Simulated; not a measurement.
Computed results, one entry a study.

### Structural relaxation of generalised stacking fault on (112) of a Nb-Li solid solution (54 atoms)

The cell holds 54 atoms: 30 Nb and 24 Li. Cell: a = 8.820 Å, b = 4.801 Å, c = 25.206 Å, α = 90.0°, β = 86.1°, γ = 90.0°. It derives from Nb and Li. bcc Nb (a = 3.3949 A), cell with z along [112], 3 x 1 x 3 periods; the third cell vector is tilted by 0.583 of 1/2<111> (its sense, twinning or antitwinning, isn't checked) and lengthened by 0.2 A, so the cell holds one fault; displaced by a Gaussian of 0.01 A; 24 of 54 Nb sites given to Li at random (lattice constant by Vegard's rule between Nb and Li); then relaxed. The structure's axis is c.

- method: Kohn-Sham DFT, PBE, PAW (set soft_2), plane waves
- program: unnamed code
- settings of one run: cutoff 420 eV, 2×4×1 k-mesh, Fermi-Dirac occupations, smearing width 0.1 eV, threads 4, repeats 1×1×1
- cost: 3 runs, 15 min in all on 4 threads of AMD EPYC 7R13 (Zen 3), shared host (the runs of this entry)
- notes: The program’s warnings: near symmetry operation missed by atoms. 118 levels are partly filled, by over 2 % (on the run’s k-points), as in a metal. The host structure and its lattice constant were typed by rule, without a check against the phase diagram.
- energy change in the relaxation: -167.1 meV/atom
- r.m.s. displacement: 0.836 Å
- largest displacement: 1.766 Å
- free energy per atom: -2619.6674 eV/atom
- density: 4.606 g/cm³
- pressure: -4.533 GPa
- r.m.s. force component: 0.00512 eV/Å
- wall time of the 3 DFT runs: 15 min

Relaxation lowers the energy by 167 meV/atom and moves atoms by 0.84 Å r.m.s.; the r.m.s. force component goes from 0.50 to 0.0051 eV/Å. From the first step to the last the energy fell by 9.022 eV, and the largest move was 1.77 Å (Nb13).

[Hosts, paths, dates, database ids (printed as entryN), source tags and the programs' standing remarks are cut or masked in the printed files.]
